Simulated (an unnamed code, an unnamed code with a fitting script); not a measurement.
**CsGeBr3 (R3m): the order of polymorphs from LDA to RPA**

Aim: the order of polymorphs of CsGeBr3 (R3m) by density functionals and by RPA.

Program: the unnamed code. Level of theory: density functionals and EXX+RPA, plane waves. Results are calculated unless marked as measured.

In doubt: RPA on norm-conserving files with a d shell is listed as unsure (step 6), so the values of those runs are not to be relied on.

## Step 1: Set-up

Symmetry: R3m, No. 160, trigonal system. Conventional cell: a = 7.847 Å, b = 7.847 Å, c = 9.925 Å, α = 90.00°, β = 90.00°, γ = 120.00°. Cs has 12 Br at 3.93 to 4.04 Å nearest. Ge has 6 Br at 2.54 to 3.09 Å nearest. Nearest to Br lie 2 Ge at 2.54 to 3.09 Å and 4 Cs at 3.93 to 4.04 Å. Farther neighbours and most contacts between anions are not listed.

The structure was relaxed with r2SCAN+rVV10. The runs that relaxed it are not among those shown. The program's search for lower electronic states was switched off, so nothing shows that the state found is the lowest. Spin-orbit coupling is left out unless a step names it.

## Step 2: Energy LDA (polymorph R3m)

This step: DFT, LDA, plane waves, PAW.

File input.yaml:

```yaml
crystal:
  lattice:
    - [3.9233201957, 2.2651299711, 3.3083141297]
    - [-3.9233201957, 2.2651299711, 3.3083141297]
    - [0.0, -4.5302599422, 3.3083141297]
  atoms:
    - { symbol: Cs, position: [0.0022232963, 0.0022232963, 0.0022232963] }
    - { symbol: Ge, position: [0.4779557543, 0.4779557543, 0.4779557543] }
    - { symbol: Br, position: [0.0262159009, 0.5058025242, 0.5058025242] }
    - { symbol: Br, position: [0.5058025242, 0.5058025242, 0.0262159009] }
    - { symbol: Br, position: [0.5058025242, 0.0262159009, 0.5058025242] }
kpoints:
  mp_grid: { grid: [4, 4, 4] }
hamiltonian:
  xc: lda
  pseudopotentials: { kind: paw, source: dft }
scf:
  occupations: { method: fixed }
  n_extra_bands: 5
  lower_state_search: "off"
  convergence: { dr2_threshold: 1.0e-09 }
output:
  eigenvalues: true
```

Started as:

```sh
dft run input.yaml --threads 16 --pin off --max-ram 64512MiB --backend cuda --events-out ev --progress --plain --runs-dir out --devices 1 --max-vram 78GiB
```

Numbers of over 12 decimals in the logs are rounded to 6 here.

What it wrote:

```text
scf.n_extra_bands = 5 over 37 filled bands (N_el = 74.0): the run solves 42 bands
GPUs: using 1 of 1 available (devices: 1).
Engine: dft, aarch64-unknown-linux-gnu
Pseudopotentials: kind: paw
Pseudopotential: Cs, paw, valence charge 9, recommended cutoff 520 eV (normal), Cs.paw
Pseudopotential: Ge, paw, valence charge 14, recommended cutoff 820 eV (normal), Ge.paw
Pseudopotential: Br, paw, valence charge 17, recommended cutoff 680 eV (normal), Br.paw
Functional definition: SPW92
  exchange = slater_x
  correlation = pw_c
device memory: the entry about to start is reckoned to put 18.1 GiB on a device that reports 181.7 GiB free (of which the cap on the GPU budget leaves the run 78.0 GiB)
GPU FFT provider: cuFFT
GPU libraries: cuBLAS 13.8.1, cuFFT 12.4.0, cuSOLVER 12.3.2
GPU matrix products: emulated (plane waves: as basis.precision tells), large ones in fixed point in workspaces of 1.00 GiB
Crystal: 5 atoms, lattice volume = 176.403 Å³
Basis set: ecut = 820 eV, 9357 PW (Γ)
Bands: 42, of which v1, the nominal top of the filled ones, is band 37 counted from 1 (36 counted from 0)
Symmetry: 6 space group operations
Space group: R3m (ITA 160), of the structure as read, at distance tolerance 5.6e-5 Å
k-points: 13 of 64 (time reversal used)
Non-local potential: Cs, projectors of the file, l = 0: 3, l = 1: 2, l = 2: 2, l = 3: 3
Non-local potential: Ge, projectors of the file, l = 0: 2, l = 1: 2, l = 2: 2, l = 3: 2
Non-local potential: Br, projectors of the file, l = 0: 2, l = 1: 2, l = 2: 3, l = 3: 1
PAW form: soft (Blöchl's): semilocal exchange-correlation on the pseudo side does not see the compensation charge
PAW frozen core: Cs, regenerated for the run's functional, and the local potential with it (the file was generated under x = pbe(κ = 0.804, μ = 0.219515), c = pbe(β = 0.066725))
PAW frozen core: Ge, regenerated for the run's functional, and the local potential with it (the file was generated under x = pbe(κ = 0.804, μ = 0.219515), c = pbe(β = 0.066725))
PAW frozen core: Br, regenerated for the run's functional, and the local potential with it (the file was generated under x = pbe(κ = 0.804, μ = 0.219515), c = pbe(β = 0.066725))
PAW one-centre angular grid: Cs, 194 points (default); XC on 64 Gauss nodes
PAW one-centre angular grid: Ge, 590 points (default); XC on 64 Gauss nodes
PAW one-centre angular grid: Br, 590 points (default); XC on 64 Gauss nodes
Initial density: superposition of atomic densities (chi_scale 0.1, normalization cell, long waves kept (reshape's long-wave potential 0.00 eV rms))
Initial wavefunctions: pseudopotential atomic-orbital guess
GPU buffer pool allocated for 157464 grid points (all kernels)
GPU transforms: local potential and band sums: pruned to the plane-wave sphere, on 54×54×54
Functional: x = slater, c = lda
SCF iter   1: F=—  HF=-27896.028227 eV  |F-HF|=—  |Δ(HF+E_count)|=         —  Δρ=4.43e-2  dr2=7.14e0  ethr=3.10e-3  ⟨swp⟩=10.8  Hψ=2532  notcnv=0  defer=52
preconditioner: auto → Resta (q_TF=auto, 2.361 Å⁻¹)  ε∞=3.5  [insulator: Δε(μ)=0.849 eV  Ē_g=9.932 eV  n_scr=32 (ndim 8)  ℏωp=15.8 eV  f_vac=0.073  ε∞_Penn≈3.5]
SCF iter   2: F=—  HF=-27893.623238 eV  |F-HF|=—  |Δ(HF+E_count)|=    2.40e0  Δρ=1.49e-2  dr2=1.04e0  ethr=3.10e-3  ⟨swp⟩=7.2  Hψ=1399  notcnv=0  defer=35
SCF iter   3: F=—  HF=-27893.121885 eV  |F-HF|=—  |Δ(HF+E_count)|=   5.01e-1  Δρ=5.74e-3  dr2=1.79e-1  ethr=1.40e-3  ⟨swp⟩=6.6  Hψ=1151  notcnv=0  defer=36
SCF iter   4: F=—  HF=-27893.033165 eV  |F-HF|=—  |Δ(HF+E_count)|=   8.87e-2  Δρ=1.91e-3  dr2=1.39e-2  ethr=2.42e-4  ⟨swp⟩=6.6  Hψ=1340  notcnv=0  defer=39
SCF iter   5: F=—  HF=-27893.028663 eV  |F-HF|=—  |Δ(HF+E_count)|=   4.50e-3  Δρ=6.37e-4  dr2=9.11e-4  ethr=1.88e-5  ⟨swp⟩=6.8  Hψ=1449  notcnv=0  defer=40
SCF iter   6: F=—  HF=-27893.028145 eV  |F-HF|=—  |Δ(HF+E_count)|=   5.18e-4  Δρ=2.47e-4  dr2=9.00e-5  ethr=1.23e-6  ⟨swp⟩=3.7  Hψ=1295  notcnv=0  defer=38
SCF iter   7: F=—  HF=-27893.028140 eV  |F-HF|=—  |Δ(HF+E_count)|=   4.21e-6  Δρ=6.01e-5  dr2=4.85e-6  ethr=1.22e-7  ⟨swp⟩=3.4  Hψ=1161  notcnv=0  defer=36
SCF iter   8: F=—  HF=-27893.028471 eV  |F-HF|=—  |Δ(HF+E_count)|=   3.31e-4  Δρ=1.12e-5  dr2=2.15e-7  ethr=6.55e-9  ⟨swp⟩=3.2  Hψ=1275  notcnv=0  defer=36
SCF iter   9: F=—  HF=-27893.028471 eV  |F-HF|=—  |Δ(HF+E_count)|=   2.80e-8  Δρ=2.42e-6  dr2=1.17e-8  ethr=2.91e-10  ⟨swp⟩=3.5  Hψ=1270  notcnv=0  defer=37
SCF iter  10: F=-27893.028471 eV  HF=-27893.028471 eV  |F-HF|=3.31e-10  |Δ(HF+E_count)|=   6.16e-9  Δρ=5.56e-7  dr2=5.88e-10  ethr=1.35e-12  ⟨swp⟩=28.8  Hψ=4447  notcnv=0
SCF 1 converged in 10 iterations: F = -27893.028471 eV  dr2 = 5.88e-10
[...]
SCF converged after 10 iterations
Free energy (F): -27893.028471 eV
Harris-Foulkes:  -27893.028471 eV  (|F-HF|=3.31e-10)
Internal energy: -27893.028471 eV  (E = F + TS)
E sigma→0 (E₀):  -27893.028471 eV
Fermi energy:    5.440965 eV
--- Per-component energies (eV) ---
  E_band       = -1933.558625
  E_kinetic    = 1190.230619
  E_local      = -12352.544745  (includes V_loc(G=0)·N_el)
  E_nonlocal   = -3548.728396
  E_hartree    = 5058.117555
  E_xc         = -785.966582
  E_vxc        = -647.978552  (∫ρ·V_xc dr)
  E_paw        = -10946.067298  (= ΣΔE_a)
  E_vpaw       = 3309.227267  (= ΣTr[D̂ρ^β])
  E_aug_tail   = -0.000364  (compensation charges beyond the density's cutoff)
  E_ewald      = -6517.242195
  E_core_change = 9.172934  (= ΣΔE_core)
  E_smearing   = -0.000000  (= −TS)
  E_closure    = -0.000000  (closes the sum)
  Σ components = -27893.028471   (vs F -27893.028471, Δ=0.00e0)
--- Band table (eV; the first three rows and the last of 13) ---
  k-point 0: bands = [... 33 lower, 2.9994, 3.1590, 3.1590, 3.1771, 8.0996, 8.9953, 8.9953, 9.3890, ... 1 higher]
  k-point 1: bands = [... 33 lower, 2.9203, 2.9403, 3.0756, 3.2757, 8.7928, 8.9894, 9.4521, 9.5261, ... 1 higher]
  k-point 2: bands = [... 33 lower, 2.8360, 2.8607, 2.9977, 3.7819, 7.4430, 9.7090, 9.9928, 10.2239, ... 1 higher]
  k-point 12: bands = [... 33 lower, 3.5305, 3.5305, 3.5396, 5.4410, 6.4257, 6.6020, 6.6020, 9.6606, ... 1 higher]
```

The job ended after 1.1 s (1 × NVIDIA GB200 (shared by 2 runs) with 16 threads of Arm Neoverse V2, shared host; peak memory 1.1 GiB; 4.5 s of CPU time).

Reading the cycles: dr2 is the Hartree energy of the density residual (eV), the measure of convergence; HF is the Harris–Foulkes estimate of the energy, which meets the free energy F at convergence.

Total energy -27893.0285 eV.

## Step 3: Energy r2SCAN (polymorph R3m)

The meta-GGA depends on the orbitals through the kinetic-energy density, which usually opens the gap somewhat.

This step: DFT, r2SCAN, plane waves, PAW.

input.yaml: that of step 2 with these lines changed.

```diff
@@ -14,3 +14,3 @@
 hamiltonian:
-  xc: lda
+  xc: r2scan
   pseudopotentials: { kind: paw, source: dft }
```

What it wrote:

```text
[...]
GPUs: using 1 of 1 available (devices: 1).
[...]
GPU FFT provider: cuFFT
GPU libraries: cuBLAS 13.8.1, cuFFT 12.4.0, cuSOLVER 12.3.2
[...]
Crystal: 5 atoms, lattice volume = 176.403 Å³
Basis set: ecut = 1230 eV, 17185 PW (Γ), exchange–correlation on 288×288×288 points (64 copies of the dense FFT grid, shifted against one another)
[...]
--- Band table (eV; the first three rows and the last of 13) ---
  k-point 0: bands = [... 33 lower, 2.8829, 3.0435, 3.0435, 3.0799, 9.0683, 9.6764, 9.6764, 10.0234, ... 1 higher]
  k-point 1: bands = [... 33 lower, 2.8139, 2.8368, 2.9637, 3.2343, 9.4793, 9.7573, 10.1555, 10.1979, ... 1 higher]
  k-point 2: bands = [... 33 lower, 2.7394, 2.7527, 2.8893, 3.8288, 7.9088, 10.5015, 10.6276, 10.8584, ... 1 higher]
  k-point 12: bands = [... 33 lower, 3.4106, 3.4106, 3.4187, 5.6227, 6.9600, 7.1079, 7.1079, 10.6168, ... 1 higher]
[key lines of the parts left out:]
SCF converged after 10 iterations
Free energy (F): -28463.715421 eV
Fermi energy:    5.622714 eV
```

The job ended after 1.7 s (1 × NVIDIA GB200 (shared by 2 runs) with 16 threads; peak memory 1.2 GiB).

Total energy -28463.7154 eV.

## Step 4: Energy r2SCAN+rVV10 (polymorph R3m)

This step: DFT, r2SCAN with rVV10, plane waves, PAW.

input.yaml: that of step 3 with these lines changed.

```diff
@@ -16,2 +16,3 @@
   pseudopotentials: { kind: paw, source: dft }
+  dispersion: rvv10
 scf:
```

What it wrote:

```text
[...]
GPUs: using 1 of 1 available (devices: 1).
[...]
GPU FFT provider: cuFFT
GPU libraries: cuBLAS 13.8.1, cuFFT 12.4.0, cuSOLVER 12.3.2
[...]
Crystal: 5 atoms, lattice volume = 176.403 Å³
Basis set: ecut = 1230 eV, 17185 PW (Γ), exchange–correlation on 288×288×288 points (64 copies of the dense FFT grid, shifted against one another)
[...]
--- Band table (eV; the first three rows and the last of 13) ---
  k-point 0: bands = [... 33 lower, 2.8643, 3.0272, 3.0272, 3.0634, 8.9383, 9.5591, 9.5591, 9.9693, ... 1 higher]
  k-point 1: bands = [... 33 lower, 2.7932, 2.8179, 2.9461, 3.2166, 9.4491, 9.6398, 10.0407, 10.0878, ... 1 higher]
  k-point 2: bands = [... 33 lower, 2.7164, 2.7334, 2.8705, 3.8138, 7.8820, 10.4217, 10.5646, 10.7730, ... 1 higher]
  k-point 12: bands = [... 33 lower, 3.3968, 3.3968, 3.4050, 5.6104, 6.9238, 7.0717, 7.0717, 10.5193, ... 1 higher]
[key lines of the parts left out:]
SCF converged after 10 iterations
Free energy (F): -28456.102363 eV
Fermi energy:    5.610435 eV
```

Run time: 2.4 s. Hardware: 1 × NVIDIA GB200 (shared by 2 runs) with 16 threads; peak memory 1.3 GiB.

Total energy -28456.1024 eV.

## Step 5: Energy r2SCAN-D4 (polymorph R3m)

This step: DFT, r2SCAN with D4 dispersion, plane waves, PAW.

input.yaml: that of step 4 with these lines changed.

```diff
@@ -16,3 +16,3 @@
   pseudopotentials: { kind: paw, source: dft }
-  dispersion: rvv10
+  dispersion: d4
 scf:
```

What it wrote:

```text
[...]
GPUs: using 1 of 1 available (devices: 1).
[...]
GPU FFT provider: cuFFT
GPU libraries: cuBLAS 13.8.1, cuFFT 12.4.0, cuSOLVER 12.3.2
[...]
Crystal: 5 atoms, lattice volume = 176.403 Å³
Basis set: ecut = 1230 eV, 17185 PW (Γ), exchange–correlation on 288×288×288 points (64 copies of the dense FFT grid, shifted against one another)
[...]
--- Band table (eV; the first three rows and the last of 13) ---
  k-point 0: bands = [... 33 lower, 2.8829, 3.0435, 3.0435, 3.0799, 9.0683, 9.6764, 9.6764, 10.0234, ... 1 higher]
  k-point 1: bands = [... 33 lower, 2.8139, 2.8368, 2.9637, 3.2343, 9.4793, 9.7573, 10.1555, 10.1979, ... 1 higher]
  k-point 2: bands = [... 33 lower, 2.7394, 2.7527, 2.8893, 3.8288, 7.9088, 10.5015, 10.6276, 10.8584, ... 1 higher]
  k-point 12: bands = [... 33 lower, 3.4106, 3.4106, 3.4187, 5.6227, 6.9600, 7.1079, 7.1079, 10.6168, ... 1 higher]
[key lines of the parts left out:]
SCF converged after 10 iterations
Free energy (F): -28464.075896 eV
Fermi energy:    5.622714 eV
```

It took 1.9 s on 1 × NVIDIA GB200 (shared by 2 runs) with 16 threads; peak memory 1.2 GiB; 7.3 s of CPU time.

Total energy -28464.0759 eV.

## Step 6: Energy RPA (polymorph R3m)

The RPA correlation energy is summed at several response cutoffs, since it converges slowly from above.

This step: EXX+RPA on LDA, plane waves, norm-conserving pseudopotentials.

input.yaml: that of step 5 with these lines changed.

```diff
@@ -12,10 +12,8 @@
 kpoints:
-  mp_grid: { grid: [4, 4, 4] }
+  mp_grid: { grid: [3, 3, 3] }
 hamiltonian:
-  xc: r2scan
-  pseudopotentials: { kind: paw, source: dft }
-  dispersion: d4
+  xc: lda
+  pseudopotentials: { kind: nc, xc_functional: pbe }
 scf:
   occupations: { method: fixed }
-  n_extra_bands: 5
   lower_state_search: "off"
@@ -23,2 +21,8 @@
 output:
-  eigenvalues: true
+  rpa_energy:
+    ecut_chi_ladder: [204, 238, 272, 306, 340]
+    long_wavelength: optical_limit
+    n_empty_bands: 887
+basis:
+  ecutwfc: 1061.244064
+  xc_grid: 3
```

What it wrote:

```text
GPUs: using 1 of 1 available (devices: 1).
[...]
GPU FFT provider: cuFFT
GPU libraries: cuBLAS 13.8.1, cuFFT 12.4.0, cuSOLVER 12.3.2
[...]
Crystal: 5 atoms, lattice volume = 176.403 Å³
Basis set: ecut = 1061.244064 eV, 13811 PW (Γ), exchange–correlation on 180×180×180 points (27 copies of the dense FFT grid, shifted against one another)
Bands: 27, of which v1, the nominal top of the filled ones, is band 22 counted from 1 (21 counted from 0)
Symmetry: 6 space group operations
[...]
k-points: 6 of 27 (time reversal used)
[...]
GPU buffer pool allocated for 216000 grid points (all kernels)
[...]
SCF iter   1: F=—  HF=-4650.887803 eV  |F-HF|=—  |Δ(HF+E_count)|=         —  Δρ=2.54e-2  dr2=2.53e0  ethr=3.10e-3  ⟨swp⟩=5.0  Hψ=638  notcnv=0  defer=13
[...]
SCF iter   9: F=-4649.737028 eV  HF=-4649.737028 eV  |F-HF|=2.36e-11  |Δ(HF+E_count)|=   6.72e-9  Δρ=4.49e-7  dr2=2.17e-10  ethr=2.27e-12  ⟨swp⟩=14.7  Hψ=969  notcnv=0
SCF 1 converged in 9 iterations: F = -4649.737028 eV  dr2 = 2.17e-10
[...]
NSCF: frozen V_eff on 6 k-points
[...]
EXX+RPA screening: q 1/6 (q-point 2)
EXX+RPA screening: q 1/6 (q-point 3)
EXX+RPA screening: q 3/6 (q-point 4)
EXX+RPA screening: q 3/6 (q-point 6)
EXX+RPA screening: q 5/6
EXX+RPA screening: q 5/6 (q-point 1)
[...]
SCF converged after 9 iterations
Free energy (F): -4649.737028 eV
[...]
Internal energy: -4649.737028 eV  (E = F + TS)
E sigma→0 (E₀):  -4649.737028 eV
Fermi energy:    2.944692 eV
[...]
--- Band table (eV; the first three rows and the last of 6) ---
  k-point 0: bands = [... 18 lower, 1.7947, 1.9585, 1.9585, 1.9722, 6.9131, 7.7566, 7.7566, 8.1687, ... 1 higher]
  k-point 1: bands = [... 18 lower, 1.6735, 1.6870, 1.8322, 2.2036, 7.0407, 8.0418, 8.5420, 8.6094, ... 1 higher]
  k-point 2: bands = [... 18 lower, 1.5564, 1.7280, 2.1599, 2.6075, 6.7808, 6.7809, 8.6969, 8.8373, ... 1 higher]
  k-point 5: bands = [... 18 lower, 1.9813, 2.0930, 2.1737, 2.9447, 6.3446, 6.4860, 6.7573, 8.6584, ... 1 higher]
--- EXX+RPA: 3×3×3 mesh (6 irreducible q, 85/162 k–q pairs), 909 bands' worth read of 914 solved (the sum completed by the states above those read; Γ's head and wings end at those read), 22 occupied, 14 frequency nodes, the response taken to reach 1755.5 eV, pair-density box ratio 4, q→0 included in E_x (Coulomb truncated on the Wigner–Seitz cell) and E_c (k·p head, wings) ---
  smallest occupied→empty transition 3.400e0 eV, smallest direct gap 3.400e0 eV
  indirect gap at most 3.400e0 eV, over 6 k-points of the mesh
  bands read: the sum over 909 bands ends inside a degenerate multiplet in 2 slots, whose members it reads at an even weight; the widest, k=0: bands 909 to 910 (counted from 1) at 1/2 each
  E_x                     =      -474.652111 eV
  E_xc[n_v+n_c], E_xc[n_v] =     -1499.791062, -555.861230 eV (parent functional, the pass's orbitals; any nonlocal part keeps n_c)
  E_c ladder  E_cut^χ (eV)   ⟨N_G⟩      E_cut^sphere (eV)      E_c (eV)
                  204.00     1169.1            204.23        -64.589337
                  238.00     1472.5            238.19        -66.307680
                  272.00     1798.3            272.15        -67.539482
                  306.00     2142.2            305.81        -68.451817
                  340.00     2515.1            340.35        -69.176415
  E_c(E_cut→∞)            =       -73.128851 ± 0.047436 eV  (E_cut^-3/2 fit over 5 rungs)
  S(q), 5 of 5 wave vectors   |q| (1/Å)       S_0(q)   S_0 (bands read)   S_RPA(q)   (top rung; structure_factors; the frequency nodes sum S_0 to within 2.2e-7)
    ( 0.0000,  0.0000,  0.3333)    0.37353     0.042744           0.042185   0.021336
    ( 0.0000,  0.3333,  0.3333)    0.52260     0.079096           0.078001   0.041010
    ( 0.0000,  0.3333, -0.3333)    0.53383     0.082812           0.081672   0.042896
    ( 0.3333,  0.3333,  0.3333)    0.63307     0.109963           0.108351   0.058846
    ( 0.3333,  0.3333, -0.3333)    0.65154     0.116971           0.115270   0.062581
  core–valence xc dropped  : E_EXX =     -3624.598076 eV   E_EXX+RPA =     -3697.726927 eV
  core–valence xc semilocal: E_EXX =     -4568.527909 eV   E_EXX+RPA =     -4641.656760 eV
```

Wall time 5.3 min (1 × NVIDIA GB200 (shared by 2 runs) with 16 threads); peak memory 10 GiB.

This step gave:

* exact exchange energy: -474.6521 eV
* RPA correlation energy: -73.1289 eV

Extrapolated from these cutoffs, the correlation energy is -14.63 eV per atom (fit error 0.01); such a limit moves with the range of cutoffs.

RPA ladder, by row:

```csv
response cutoff (eV),mean plane waves,sphere-equivalent cutoff (eV),correlation energy (eV)
204,1169,204.2,-64.59
238,1472,238.2,-66.31
272,1798,272.1,-67.54
306,2142,305.8,-68.45
340,2515,340.3,-69.18
```

(Continued in part 2 of 2.)

[Paths, hosts, dates, memory and timing lines, banners, echoed tables and standing remarks are left out of the program output.]

[Logs are printed without paths, hosts, clocks, repeated set-up lines and the standing remarks that a program may print on its own settings, such as how far it seeks lower states.]

[Runs of the session that timed out or met a known fault of the program may be left out.]

[Hosts, paths, dates, database ids (printed as entryN), source tags and the programs' standing remarks are cut or masked in the printed files.]
